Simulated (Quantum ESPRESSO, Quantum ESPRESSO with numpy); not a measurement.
## CsH (invented, h-BN type): electron mobility, acoustic against temperature, fitted and tested on a withheld row

System: CsH (invented, h-BN type), 2 Cs and 2 H in the cell, space group P6_3/mmc. Cell as run: a = 5.092, b = 5.092, c = 6.077 Å, angles 90.0, 90.0, 120.0°, 4 atoms. From the study “What limits the mobility in CsH (invented, h-BN type)”.

Method: DFT LDA, scalar-relativistic, plane waves, PseudoDojo stringent norm-conserving pseudopotentials (Quantum ESPRESSO 7.5). Settings shared by all rows: cutoff 74 Ry, fixed occupations. The relaxation-time mobilities include in-scattering, computed again from the inputs after a first pass without it. The continuum model cannot tell whether a carrier traps itself on a few atoms, as holes do in many halides and oxides. Two models stand side by side: the polaron model dresses the carrier and counts polar modes alone, while the relaxation-time model keeps the bare mass and adds acoustic and impurity scattering, so their mobilities need not agree. Hellwarth's formula also reads low where kT is well under the phonon energy, by about 3kT/2ħω. These are closed-form models on parabolic, isotropic bands, good for trends.

Models at n = N_ionised = 1e16 cm^-3; no intervalley or optical deformation scattering.

Results; the value marked ? is withheld:

| temperature (K) | electron mobility, acoustic (cm²/Vs) |
| --- | --- |
| 100 | 896.0 |
| 150 | 488.0 |
| 200 | 317.0 |
| 300 | 172.0 |
| 400 | 112.0 |
| 500 | ? |
| 700 | 48.4 |

Q: What electron mobility, acoustic should the row at temperature = 500 K hold? Fit a suitable law to the other rows.

**Law.** Phonon-limited mobilities often follow a power of the temperature over a limited range, a straight line of ln μ against ln T. Only rows from 200 K up are used. In symbols, ln μ = c0 + c1 ln T, with electron mobility, acoustic in cm²/Vs.

**Fit.** Least squares on 4 rows: the means are 5.88617 for ln T and 4.8761 for ln μ; the sums about the means are Sxx = 0.832076 and Sxy = -1.24774. So c1 = Sxy/Sxx = -1.4995 and c0 = 4.8761 − c1 × 5.88617 = 13.703.

```csv
temperature (K),ln T,ln μ,computed,fit,computed − fit
200,5.2983,5.7589,317.0,316.78,0.22
300,5.7038,5.1475,172.0,172.46,-0.46
400,5.9915,4.7185,112.0,112.03,-0.03
700,6.5511,3.8795,48.4,48.41,-0.01
```

The exponent is c1 = -1.5, so μ goes as T^-1.5 over this range. This recovers the T^(−3/2) law that the deformation-potential formula has built in.

**Prediction.** At temperature = 500 K, ln T = 6.2146, the fit gives ln μ = 4.3842, so the law predicts 80.17 cm²/Vs. The computed value is 80.2 cm²/Vs, within one unit of its last digit of the prediction. The row lies between fitted rows, so this is an interpolation.

Measured cost of this study's runs, whether or not they are used above (LDA, CsH, 4 atoms, cutoff 74 Ry), on shared hosts:

| program | run | k-mesh | dense mesh | hardware | runs | wall time |
| --- | --- | --- | --- | --- | --- | --- |
| Quantum ESPRESSO's pw.x | SCF | 6×6×2 | – | 4 MPI ranks of Arm Neoverse V2 | 1 | 11 s |
| Quantum ESPRESSO's pw.x | cell relaxation | 6×6×4 | – | 4 MPI ranks of Arm Neoverse V2 | 1 | 5.7 min |
| Quantum ESPRESSO's pw.x | SCF | 6×6×4 | – | 4 MPI ranks of Arm Neoverse V2 | 5 | 14 to 17 s each |
| Quantum ESPRESSO's pw.x | states at fixed density | 18×18×10 | 18×18×10 | 4 MPI ranks of Arm Neoverse V2 | 1 | 3.3 min |
| Quantum ESPRESSO's pw.x | bands at fixed density | – | – | 4 MPI ranks of Arm Neoverse V2 | 10 | 6.2 s to 1.7 min each |
| Quantum ESPRESSO's pw.x | relaxation of atoms | 6×6×4 | – | 4 MPI ranks of Arm Neoverse V2 | 2 | 1.9 to 2.1 min each |
| Quantum ESPRESSO's ph.x | phonons by linear response | 6×6×4 | – | 4 MPI ranks of Arm Neoverse V2 | 1 | 5.2 min |
| Quantum ESPRESSO's dynmat.x | zone-centre modes, IR and Raman | 6×6×4 | – | 1 thread of Arm Neoverse V2 | 3 | 0.47 s each |

Each time is that of one step. Some steps read the files of earlier runs, which need not all be listed here.

[Launcher and loader lines and one remark on files are left out of these logs.]

[Logs are printed without paths, hosts, clocks, repeated set-up lines and the standing remarks that a program may print on its own settings, such as how far it seeks lower states.]

[Hosts, paths, dates, database ids (printed as entryN), source tags and the programs' standing remarks are cut or masked in the printed files.]
